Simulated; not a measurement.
## Na2PC2N (built on the sites of a database entry of NaCN), mode at q = (-0.5, 0, 0) of 85.1i cm⁻¹, pattern of space group no. 25: energy from the parent against largest atomic shift, fitted and tested on a withheld row

System: Na2PC2N (built on the sites of a database entry of NaCN), mode at q = (-0.5, 0, 0) of 85.1i cm⁻¹, pattern of space group no. 25, 4 Na, 4 C, 2 N and 2 P in the cell. Cell as run: a = 5.391, b = 5.431, c = 7.912 Å, angles 90.0, 90.0, 90.0°, 12 atoms. From the study “Na2PC2N (built on the sites of a database entry of NaCN): a soft mode frozen in”.

Method: DFT PBEsol, scalar-relativistic, plane waves, PAW. Settings shared by all rows: cutoff 420 eV. Each path keeps the symmetry of its pattern, so a lower phase may lie along a pattern not tried. The q mesh stands for a supercell only 7.9 Å across, so branches between the solved wavevectors are rough. The starting cell was built on a prototype and not taken from a measurement, so the phase need not exist.

Results; the value marked ? is withheld:

```tsv
largest atomic shift (Å)	energy from the parent (meV/atom)
0	0.00
0.04	-0.18
0.08	-0.61
0.14	-1.15
0.22	?
0.32	13.87
```

What energy from the parent should the row at largest atomic shift = 0.22 Å hold? Fit a suitable law to the other rows.

**Law.** Measured from the parent, where it is zero, the energy is expanded in even powers of the amplitude, as for a mode whose two signs are alike. In symbols, E = c2 u² + c4 u⁴ + c6 u⁶, with energy from the parent in meV/atom.

**Fit.** Least squares on 4 rows gives c2 = -114.082, c4 = 2919.89 and c6 = -4717.4.

```tsv
largest atomic shift (Å)	computed	fit	computed − fit
0.04	-0.18	-0.175	-0.005
0.08	-0.61	-0.612	0.002
0.14	-1.15	-1.150	0.000
0.32	13.87	13.870	0.000
```

The quadratic term is negative, so the parent is unstable along this mode; the fit's minimum lies at u = 0.143 Å, 1.15 meV/atom down.

**Prediction.** At largest atomic shift = 0.22 Å the law predicts 0.784 meV/atom. The computed value is 0.80 meV/atom, 0.016 above the prediction. The row lies between fitted rows, so this is an interpolation.

Wall times in the study that this comes from, which may hold more runs than are used here (PBEsol, Na2PC2N, cutoff 420 eV), all on 8 threads of Arm Neoverse V1, shared host:

| run | atoms | k-mesh | q-mesh | runs | wall time |
| --- | --- | --- | --- | --- | --- |
| SCF | 6 | 6×4×4 | – | 1 | 1.5 s |
| cell relaxation | 6 | 6×4×4 | – | 3 | 8.8 to 15 s each |
| DFPT phonons | 6 | 6×4×4 | – | 1 | 58 s |
| DFPT phonons | 6 | 6×4×4 | 2×2×2 | 1 | 3.8 min |
| SCF | 12 | 6×4×2 | – | 7 | 3.1 to 4.7 s each |
| cell relaxation | 12 | 6×4×2 | – | 1 | 81 s |
| SCF | 12 | 4×4×4 | – | 6 | 3.6 to 5.2 s each |

[Logs are printed without paths, hosts, clocks, repeated set-up lines and the standing remarks that a program may print on its own settings, such as how far it seeks lower states.]

[Hosts, paths, dates, database ids (printed as entryN), source tags and the programs' standing remarks are cut or masked in the printed files.]
